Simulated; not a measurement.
**Stack of 2H-WSTe under 1T-NiS2, upper layer turned by 180° in a perpendicular field**

Wanted: the out-of-plane response of the stack of 2H-WSTe under 1T-NiS2, upper layer turned by 180°. A positive field points along +c.

Method: plane-wave DFT, PBE-D3(BJ), built-in PAW.

## 1. The structure

The cell holds 6 atoms: 1 Te, 1 W, 3 S and 1 Ni. Cell: a = 3.357 Å, b = 3.357 Å, c = 48.551 Å, α = 90.0°, β = 90.0°, γ = 120.0°. Regions: layer 1: 2H-WSTe, 3 atoms (1 Te, 1 W and 1 S); layer 2: 1T-NiS2, 3 atoms (2 S and 1 Ni). Vacuum lies along c.

## 2. Relaxing the slab

The starting cell is a guess, so the in-plane lattice and the atoms are relaxed first, with the slab cut off from its images along the normal.

Contents of input.yaml:

```yaml
crystal:
  lattice:
    - [3.3575, 0.0, 0.0]
    - [-1.67875, 2.9076802932, 0.0]
    - [0.0, 0.0, 48.5510629321]
  atoms:
    - { symbol: Te, position: [0.3333333333, 0.6666666667, 0.409877741] }
    - { symbol: W, position: [0.0, 0.0, 0.453051435] }
    - { symbol: S, position: [0.3333333333, 0.6666666667, 0.4863673165] }
    - { symbol: S, position: [0.6666666667, 0.3333333333, 0.5481579307] }
    - { symbol: Ni, position: [0.3333333333, 0.6666666667, 0.5691400948] }
    - { symbol: S, position: [0.0, 0.0, 0.590122259] }
  periodic: [true, true, false]
kpoints:
  mp_grid: { grid: [12, 12, 1] }
hamiltonian:
  xc: pbe
  dispersion: d3bj
scf:
  occupations: { method: fermi_dirac, width: 0.05 }
  convergence: { dr2_threshold: 1.0e-09 }
relax:
  f_tol: 0.004
  max_steps: 90
  cell: {}
output:
  write_potential: true
  write_density: true
  volumetric_format: npy
```

Started as:

```
> dft run input.yaml --threads 2 --pin off --max-ram 3072MiB --backend cpu --events-out ev --progress --plain --runs-dir out
```

Numbers of over 12 decimals in the logs are rounded to 6 here.

The log of the run:

```text
Warning: relax.cell: scf.convergence.dr2_threshold = 1e-9 eV is looser than the 1.70647318142e-10 eV advised for a relaxation that steers and ends on the stress (1e-10 eV for each atom of the cell: 6, times the square of relax.cell.stress_2d_tol = 0.05 N/m over 18.8 Å (the atoms' height at the walk's start and 5 Å past either face), 2.667e-2 GPa, over a crystal's default 0.05). What an SCF threshold leaves in a stress goes as its square root, and in the free energy as the threshold itself, and one threshold admits the most on a small cell: [figures from the program's tests cut] Set scf.convergence.dr2_threshold to 1.70647318142e-10 eV or tighter. [rest of the remark cut]
Engine: dft, x86_64-unknown-linux-gnu
Pseudopotentials: kind: paw
Pseudopotential: Te, paw, valence charge 16, recommended cutoff 420 eV (normal), Te.paw
Pseudopotential: W, paw, valence charge 14, recommended cutoff 420 eV (normal), W.paw
Pseudopotential: S, paw, valence charge 6, recommended cutoff 420 eV (normal), S.paw
Pseudopotential: Ni, paw, valence charge 18, recommended cutoff 420 eV (normal), Ni.paw
Functional definition: PBE
  parameter kappa = 0.804
  parameter beta = 0.066725
  exchange = pbe_x(kappa = kappa, mu = beta*pi^2/3)
  correlation = pbe_c(beta = beta)
Crystal: 6 atoms, lattice volume = 473.982 Å³
Basis set: ecut = 420 eV, 9343 PW (Γ), exchange–correlation on 48×48×720 points (8 copies of the dense FFT grid, shifted against one another)
Bands: 40, of which v1, the nominal top of the filled ones, is band 33 counted from 1 (32 counted from 0)
Symmetry: 6 space group operations
Space group: P3m1 (ITA 156), of the structure as read, at distance tolerance 7.8e-5 Å
k-points: 19 of 144 (time reversal used)
Non-local potential: Te, projectors of the file, l = 0: 2, l = 1: 2, l = 2: 2, l = 3: 2
Non-local potential: W, projectors of the file, l = 0: 3, l = 1: 2, l = 2: 2, l = 3: 1
Non-local potential: S, projectors of the file, l = 0: 2, l = 1: 2, l = 2: 2
Non-local potential: Ni, projectors of the file, l = 0: 3, l = 1: 2, l = 2: 3, l = 3: 1
PAW form: soft (Blöchl's): semilocal exchange-correlation on the pseudo side does not see the compensation charge
PAW one-centre angular grid: Te, 590 points (default); XC on 64 Gauss nodes
PAW one-centre angular grid: W, 590 points (default); XC on 64 Gauss nodes
PAW one-centre angular grid: S, 110 points (default); XC on 64 Gauss nodes
PAW one-centre angular grid: Ni, 590 points (default); XC on 64 Gauss nodes
Initial density: superposition of atomic densities (neutral atoms: chi_scale 0, normalization atom), corrected by the library's trained network
Initial wavefunctions: pseudopotential atomic-orbital guess
Functional: x = pbe(κ = 0.804, μ = 0.219515), c = pbe(β = 0.066725)
SCF iter   1: F=—  HF=-25913.903133 eV  |F-HF|=—  |Δ(HF+E_count)|=         —  Δρ=3.54e-3  dr2=1.04e-1  ethr=1.77e-3  ⟨swp⟩=18.2  Hψ=5569  notcnv=0
preconditioner: auto → LDOS  [insulator: Δε(μ)=0.468 eV  Ē_g=7.436 eV  σ=0.050 eV  W_gap=0.98  n_scr=30 (ndim 8)  ℏωp=10.8 eV  f_vac=0.739  D(μ)=0.06/eV (n_scr^D=2)  ε∞_Penn≈3.1  β→1.0]
SCF iter   2: F=—  HF=-25913.963485 eV  |F-HF|=—  |Δ(HF+E_count)|=   6.04e-2  Δρ=6.85e-3  dr2=7.38e-1  ethr=1.58e-4  ⟨swp⟩=4.9  Hψ=2170  notcnv=0  defer=5
SCF iter   3: F=—  HF=-25913.923376 eV  |F-HF|=—  |Δ(HF+E_count)|=   4.01e-2  Δρ=2.19e-3  dr2=2.89e-1  ethr=1.58e-4  ⟨swp⟩=5.0  Hψ=1735  notcnv=0  defer=5
SCF iter   4: F=—  HF=-25913.903436 eV  |F-HF|=—  |Δ(HF+E_count)|=   1.99e-2  Δρ=1.62e-3  dr2=2.15e-2  ethr=1.58e-4  ⟨swp⟩=4.1  Hψ=1392  notcnv=0  defer=4
SCF iter   5: F=—  HF=-25913.901748 eV  |F-HF|=—  |Δ(HF+E_count)|=   1.69e-3  Δρ=2.56e-4  dr2=2.71e-3  ethr=3.25e-5  ⟨swp⟩=2.3  Hψ=1141  notcnv=0  defer=4
SCF iter   6: F=—  HF=-25913.901646 eV  |F-HF|=—  |Δ(HF+E_count)|=   1.02e-4  Δρ=7.60e-5  dr2=2.94e-4  ethr=4.10e-6  ⟨swp⟩=3.0  Hψ=1143  notcnv=0  defer=4
SCF iter   7: F=—  HF=-25913.901628 eV  |F-HF|=—  |Δ(HF+E_count)|=   1.76e-5  Δρ=6.23e-5  dr2=1.22e-4  ethr=4.46e-7  ⟨swp⟩=3.0  Hψ=1425  notcnv=0  defer=4
SCF iter   8: F=—  HF=-25913.901621 eV  |F-HF|=—  |Δ(HF+E_count)|=   7.70e-6  Δρ=5.18e-5  dr2=2.62e-5  ethr=1.84e-7  ⟨swp⟩=2.6  Hψ=1020  notcnv=0  defer=4
SCF iter   9: F=—  HF=-25913.901534 eV  |F-HF|=—  |Δ(HF+E_count)|=   8.72e-5  Δρ=1.75e-5  dr2=4.25e-6  ethr=3.97e-8  ⟨swp⟩=2.9  Hψ=1260  notcnv=0  defer=4
SCF iter  10: F=—  HF=-25913.901430 eV  |F-HF|=—  |Δ(HF+E_count)|=   1.04e-4  Δρ=8.83e-6  dr2=3.69e-7  ethr=6.43e-9  ⟨swp⟩=3.1  Hψ=1301  notcnv=0  defer=4
SCF iter  11: F=—  HF=-25913.901430 eV  |F-HF|=—  |Δ(HF+E_count)|=   3.82e-7  Δρ=3.73e-6  dr2=8.28e-8  ethr=5.59e-10  ⟨swp⟩=3.1  Hψ=1531  notcnv=0  defer=4
SCF iter  12: F=—  HF=-25913.901430 eV  |F-HF|=—  |Δ(HF+E_count)|=   6.49e-8  Δρ=1.91e-6  dr2=1.66e-7  ethr=1.25e-10  ⟨swp⟩=2.8  Hψ=1395  notcnv=0  defer=4
SCF iter  13: F=—  HF=-25913.901430 eV  |F-HF|=—  |Δ(HF+E_count)|=   1.72e-9  Δρ=5.98e-7  dr2=1.31e-9  ethr=1.25e-10  ⟨swp⟩=2.6  Hψ=1071  notcnv=0  defer=4
SCF iter  14: F=-25913.901430 eV  HF=-25913.901430 eV  |F-HF|=4.58e-9  |Δ(HF+E_count)|=  9.90e-10  Δρ=2.38e-7  dr2=2.35e-10  ethr=1.52e-12  ⟨swp⟩=12.8  Hψ=6407  notcnv=0
SCF 1 converged in 14 iterations: F = -25913.901430 eV  dr2 = 2.35e-10
  greatest PAW one-centre occupation: 1.000 electrons in one spin orbital (limit 2), on the Ni atom at site 4 (counted from 0), in its partial waves of l = 1
relax step   1: F+E_penalty+E_count = -25913.90143038 eV  Δ(F+E_penalty+E_count) = +0.000e0 eV  max|allowed force component| = 2.144e0 eV/Å  Δτ_max = 0.0000 Å  P = -1.867 N/m  Ω = 473.982 Å³  fix = [c, alpha, beta]  reactions: c +0.000 N/m  (14 SCF iters, accepted)
Crystal: 6 atoms, lattice volume = 469.830 Å³
Basis set: ecut = 420 eV, 9283 PW (Γ), exchange–correlation on 48×48×720 points (8 copies of the dense FFT grid, shifted against one another)
Initial density: handed on by an earlier stage of this run
Initial wavefunctions: those handed on with the density
iter 1 solved again at ethr=3.73e-4 eV; its pass at ethr=3.10e-3 eV (dr2=2.46e-1 eV) is discarded
SCF iter   1: F=—  HF=-25914.505557 eV  |F-HF|=—  |Δ(HF+E_count)|=         —  Δρ=5.97e-3  dr2=2.53e-1  ethr=3.73e-4  ⟨swp⟩=2.1  Hψ=5535  notcnv=0
preconditioner: auto → LDOS  [insulator: Δε(μ)=0.336 eV  Ē_g=7.679 eV  σ=0.050 eV  W_gap=0.92  n_scr=30 (ndim 8)  ℏωp=10.8 eV  f_vac=0.742  D(μ)=0.11/eV (n_scr^D=2)  ε∞_Penn≈3.0  β→1.0]
SCF iter   2: F=—  HF=-25915.028828 eV  |F-HF|=—  |Δ(HF+E_count)|=   5.23e-1  Δρ=1.30e-2  dr2=4.96e0  ethr=3.73e-4  ⟨swp⟩=7.3  Hψ=2357  notcnv=0  defer=3  recentre
[...]
SCF iter  13: F=—  HF=-25914.553508 eV  |F-HF|=—  |Δ(HF+E_count)|=   4.79e-9  Δρ=1.59e-7  dr2=1.16e-9  ethr=1.52e-12  ⟨swp⟩=12.1  Hψ=5972  notcnv=0
SCF iter  14: F=-25914.553508 eV  HF=-25914.553508 eV  |F-HF|=4.07e-10  |Δ(HF+E_count)|=  2.69e-10  Δρ=1.12e-7  dr2=1.70e-10  ethr=1.52e-12  ⟨swp⟩=9.8  Hψ=5641  notcnv=0
SCF 3 converged in 14 iterations: F = -25914.553508 eV  dr2 = 1.70e-10
relax step   3: F+E_penalty+E_count = -25914.55350818 eV  Δ(F+E_penalty+E_count) = -8.877e-2 eV  max|allowed force component| = 2.348e-1 eV/Å  Δτ_max = 0.1935 Å  P = +1.678 N/m  Ω = 458.356 Å³  energy of the carried Pulay correction = +6.648e-4 eV  fix = [c, alpha, beta]  reactions: c +0.000 N/m  (14 SCF iters, accepted)
[...]
relax step   4: F+E_penalty+E_count = -25914.56332237 eV  Δ(F+E_penalty+E_count) = -9.814e-3 eV  max|allowed force component| = 2.944e-2 eV/Å  Δτ_max = 0.0200 Å  P = +0.110 N/m  Ω = 464.789 Å³  energy of the carried Pulay correction = +3.884e-4 eV  fix = [c, alpha, beta]  reactions: c +0.000 N/m  (10 SCF iters, accepted)
[...]
relax step   5: F+E_penalty+E_count = -25914.56337076 eV  Δ(F+E_penalty+E_count) = -4.839e-5 eV  max|allowed force component| = 1.114e-2 eV/Å  Δτ_max = 0.0139 Å  P = +0.018 N/m  Ω = 465.116 Å³  energy of the carried Pulay correction = +3.745e-4 eV  fix = [c, alpha, beta]  reactions: c +0.000 N/m  (10 SCF iters, accepted)
[...]
relax step   6: F+E_penalty+E_count = -25914.56341701 eV  Δ(F+E_penalty+E_count) = -4.625e-5 eV  max|allowed force component| = 3.793e-3 eV/Å  Δτ_max = 0.0067 Å  P = +0.006 N/m  Ω = 465.059 Å³  energy of the carried Pulay correction = +3.769e-4 eV  fix = [c, alpha, beta]  reactions: c +0.000 N/m  (9 SCF iters, accepted)
Initial wavefunctions: pseudopotential atomic-orbital guess (no wavefunctions were taken with the density)
iter 1 solved again at ethr=2.20e-7 eV; its pass at ethr=3.10e-3 eV (dr2=1.45e-4 eV) is discarded
SCF iter   1: F=—  HF=-25914.563206 eV  |F-HF|=—  |Δ(HF+E_count)|=         —  Δρ=1.20e-5  dr2=9.50e-8  ethr=2.20e-7  ⟨swp⟩=6.3  Hψ=9364  notcnv=0
eigensolver tolerance schedule: the retry pair's looser diagonalisation over-reported the residual by 1528.94 of it (diagonalisation noise at 0.12 of the residual, at the tolerance the schedule requests for it); recorded, not acted on — ethr = c·dr2/N_el stays at c = 1.0e-1
preconditioner: auto → LDOS  [metal: Δε(μ)=0.097 eV  Ē_g=7.563 eV  σ=0.050 eV  W_gap=0.43  n_scr=30 (ndim 8)  ℏωp=10.9 eV  f_vac=0.744  D(μ)=0.77/eV (n_scr^D=8)  β→1.0]
SCF iter   2: F=—  HF=-25914.563046 eV  |F-HF|=—  |Δ(HF+E_count)|=   1.61e-4  Δρ=2.46e-5  dr2=2.21e-6  ethr=1.44e-10  ⟨swp⟩=5.6  Hψ=2827  notcnv=0
SCF iter   3: F=—  HF=-25914.563045 eV  |F-HF|=—  |Δ(HF+E_count)|=   6.98e-7  Δρ=1.03e-5  dr2=3.83e-7  ethr=1.44e-10  ⟨swp⟩=3.2  Hψ=1574  notcnv=0
SCF iter   4: F=—  HF=-25914.563045 eV  |F-HF|=—  |Δ(HF+E_count)|=   4.58e-7  Δρ=2.21e-6  dr2=2.36e-7  ethr=1.44e-10  ⟨swp⟩=3.5  Hψ=1665  notcnv=0
SCF iter   5: F=—  HF=-25914.563045 eV  |F-HF|=—  |Δ(HF+E_count)|=   1.81e-9  Δρ=7.73e-7  dr2=1.57e-8  ethr=1.44e-10  ⟨swp⟩=2.2  Hψ=964  notcnv=0
SCF iter   6: F=—  HF=-25914.563045 eV  |F-HF|=—  |Δ(HF+E_count)|=   1.99e-8  Δρ=3.65e-7  dr2=3.24e-9  ethr=2.38e-11  ⟨swp⟩=2.2  Hψ=1116  notcnv=0
SCF iter   7: F=-25914.563045 eV  HF=-25914.563045 eV  |F-HF|=9.38e-9  |Δ(HF+E_count)|=   1.63e-8  Δρ=1.04e-7  dr2=1.65e-10  ethr=1.52e-12  ⟨swp⟩=14.6  Hψ=7037  notcnv=0
SCF 7 converged in 7 iterations: F = -25914.563045 eV  dr2 = 1.65e-10
  greatest PAW one-centre occupation: 1.000 electrons in one spin orbital (limit 2), on the Ni atom at site 4 (counted from 0), in its partial waves of l = 0
relax step   7: F+E_penalty+E_count = -25914.56304540 eV  Δ(F+E_penalty+E_count) = +3.716e-4 eV  max|allowed force component| = 3.795e-3 eV/Å  Δτ_max = 0.0000 Å  P = +0.006 N/m  Ω = 465.059 Å³  fix = [c, alpha, beta]  reactions: c +0.000 N/m  stress off target by 6.38e-3 N/m on what of the cell is left free  SCF on the basis re-selected at this cell (its energy is not comparable with the rows above)  (7 SCF iters)
basis re-selected at this cell: Δ(F+E_penalty+E_count) = +3.716e-4 eV, ΔP = +0.000 N/m vs the last step (what re-selecting the basis moved, of the pressure what is left beyond the Pulay correction that the steps carried, after the strain that the cell walked since its last selection, with what the two solves' SCF thresholds leave and, on support functions, any second-order correction that the steps lacked; it is no m [...]
WARN: The output density's exchange-correlation potential varies sharply where the density is thin. Do not read a vacuum level from v_tot or v_xc, or from such a field of the output density. On a cell that repeats whose density bears no net charge and no dipole along the vacuum's axis use v_es (v_loc + v_h of the components); under efield.dipole_correction with no amplitude use v_es + v_field, which holds any externa [...]
SCF converged after 7 iterations
Free energy (F): -25914.563045 eV
Harris-Foulkes:  -25914.563045 eV  (|F-HF|=9.38e-9)
Internal energy: -25914.556038 eV  (E = F + TS)
E sigma→0 (E₀):  -25914.559542 eV
Entropy (-TS):   -0.007008 eV (-1.168 meV/atom)
Fermi energy:    -4.442643 eV
--- Per-component energies (eV) ---
  E_band       = -1872.259432
  E_kinetic    = 1234.786675
  E_local      = -355575.133442  (includes V_loc(G=0)·N_el)
  E_nonlocal   = 407.189188
  E_hartree    = 176907.223511
  E_xc         = -768.270914
  E_vxc        = -715.967860  (∫ρ·V_xc dr)
  E_paw        = -16651.447406  (= ΣΔE_a)
  E_vpaw       = -1037.582475  (= ΣTr[D̂ρ^β])
  E_aug_tail   = 0.000287  (compensation charges beyond the density's cutoff)
  E_ewald      = 168533.236269
  E_disp       = -2.140207  (pairwise vdW)
  E_smearing   = -0.007008  (= −TS)
  E_closure    = 0.000000  (closes the sum)
  Σ components = -25914.563045   (vs F -25914.563045, Δ=0.00e0)
--- Forces (eV/Å), atoms counted from 1 ---
  atom   1  Te     0.00000000    -0.00000000     0.00008578
  atom   2  W     -0.00000000     0.00000000    -0.00228258
  atom   3  S      0.00000000     0.00000000     0.00204729
  atom   4  S      0.00000000    -0.00000000     0.00063709
  atom   5  Ni     0.00000000    -0.00000000    -0.00379502
  atom   6  S      0.00000000    -0.00000000     0.00330784
  max |Σ_I F_I| component: 4.01e-7 eV/Å
--- 2D stress c σ (N/m, compression-positive) ---
        0.006383       0.000000      -0.000000
        0.000000       0.006383      -0.000000
       -0.000000      -0.000000       0.000000
  P = ½ c Tr σ = 0.0064 N/m
--- Band table (eV; the first three rows and the last of 19) ---
  k-point 0: bands = [... 29 lower, -5.9402, -4.9404, -4.9404, -4.4171, -3.0527, -3.0527, -2.4334, -2.4334, ... 3 higher]
  k-point 1: bands = [... 29 lower, -5.8351, -5.2626, -5.0219, -4.5140, -3.4094, -3.1109, -2.4590, -2.3608, ... 3 higher]
  k-point 2: bands = [... 29 lower, -5.8455, -5.5558, -5.2836, -4.9146, -4.0745, -3.2138, -3.0576, -2.4409, ... 3 higher]
  k-point 18: bands = [... 29 lower, -7.1304, -6.3842, -6.3488, -5.4580, -4.1584, -4.1137, -3.7752, -2.6262, ... 3 higher]
  the weakly bound empty levels are not read free of the cell's end (no_gap_told)
--- Relaxed structure (6 steps of the walk, 6 accepted, 1 SCFs on fresh bases) ---
  F+E_penalty+E_count = -25914.56304540 eV   max|allowed force component| = 3.795e-3 eV/Å   (the final SCF, on the basis selected at the relaxed cell)
  cell:  # Å, volume = 465.0587 Å³
    - [3.325747, -2.350196796121807e-18, 0]
    - [-1.662873, 2.880181, 0]
    - [0, 0, 48.5510629321]
  atoms:
    - { symbol: Te, position: [0.333333, 0.666667, 0.415733] }
    - { symbol: W, position: [-1.2335811382928868e-17, -3.083952846216893e-17, 0.455298] }
    - { symbol: S, position: [0.333333, 0.666667, 0.485830] }
    - { symbol: S, position: [0.666667, 0.333333, 0.542476] }
    - { symbol: Ni, position: [0.333333, 0.666667, 0.566572] }
    - { symbol: S, position: [-1.2335811382929204e-17, -3.0839528462169287e-17, 0.590808] }
```

It took 6 min on 2 threads of Intel Xeon at 2.50GHz (Skylake/Cascade Lake), shared host; peak memory 0.88 GiB; 12 min of CPU time.

This run has no spin polarisation, although Ni can carry a moment.

Step by step:

| step | energy less that of the first step (eV) | largest force component (eV/Å) | volume (Å³) |
| --- | --- | --- | --- |
| 1 | 0.0000 | 2.1443 | 473.98 |
| 2 | -0.5633 | 0.9508 | 469.83 |
| 3 | -0.6521 | 0.2348 | 458.36 |
| 4 | -0.6619 | 0.0294 | 464.79 |
| 5 | -0.6619 | 0.0111 | 465.12 |
| 6 | -0.6620 | 0.0038 | 465.06 |
| 7* | -0.6616 | 0.0038 | 465.06 |

Relaxation steps marked * repeat the geometry before them on a plane-wave basis chosen anew for their cell, so energy and pressure can jump there.

Forces are held to the 6 operations that the run works with; a distortion that breaks them can't arise in this run.

| cell as run | before | after | change |
| --- | --- | --- | --- |
| a (Å) | 3.357 | 3.326 | -0.9 % |
| b (Å) | 3.357 | 3.326 | -0.9 % |

The atoms that moved most (Å, along periodic axes as changes of fractional coordinates times the final cell, across vacuum about the mean position):

| atom | dx | dy | dz | length |
| --- | --- | --- | --- | --- |
| Te1 | 0.000 | 0.000 | 0.284 | 0.284 |
| S4 | 0.000 | 0.000 | -0.276 | 0.276 |
| Ni5 | 0.000 | 0.000 | -0.125 | 0.125 |
| W2 | 0.000 | 0.000 | 0.109 | 0.109 |
| S6 | 0.000 | 0.000 | 0.033 | 0.033 |
| S3 | 0.000 | 0.000 | -0.026 | 0.026 |

The relaxed structure:

```xyz
6
Lattice="3.3257 0.0000 0.0000 -1.6629 2.8802 0.0000 0.0000 0.0000 48.5511" Properties=species:S:1:pos:R:3
Te    0.0000    1.9201   20.1843
W     0.0000    0.0000   22.1052
S     0.0000    1.9201   23.5876
S     1.6629    0.9601   26.3378
Ni    0.0000    1.9201   27.5077
S     0.0000    0.0000   28.6844
```

Numbers from this step:

```
energy at zero smearing : -25914.5595 eV
```

The lattice constant a goes from 3.357 to 3.326 Å.

[end of part 1 of 2]

[Logs are printed without paths, hosts, clocks, repeated set-up lines and the standing remarks that a program may print on its own settings, such as how far it seeks lower states.]

[Hosts, paths, dates, database ids (printed as entryN), source tags and the programs' standing remarks are cut or masked in the printed files.]

[Maps of the electrostatic potential energy from the program leave out the sawtooth potential of an applied field or a dipole correction, so their vacuum need not be flat; planar profiles and work functions include it.]
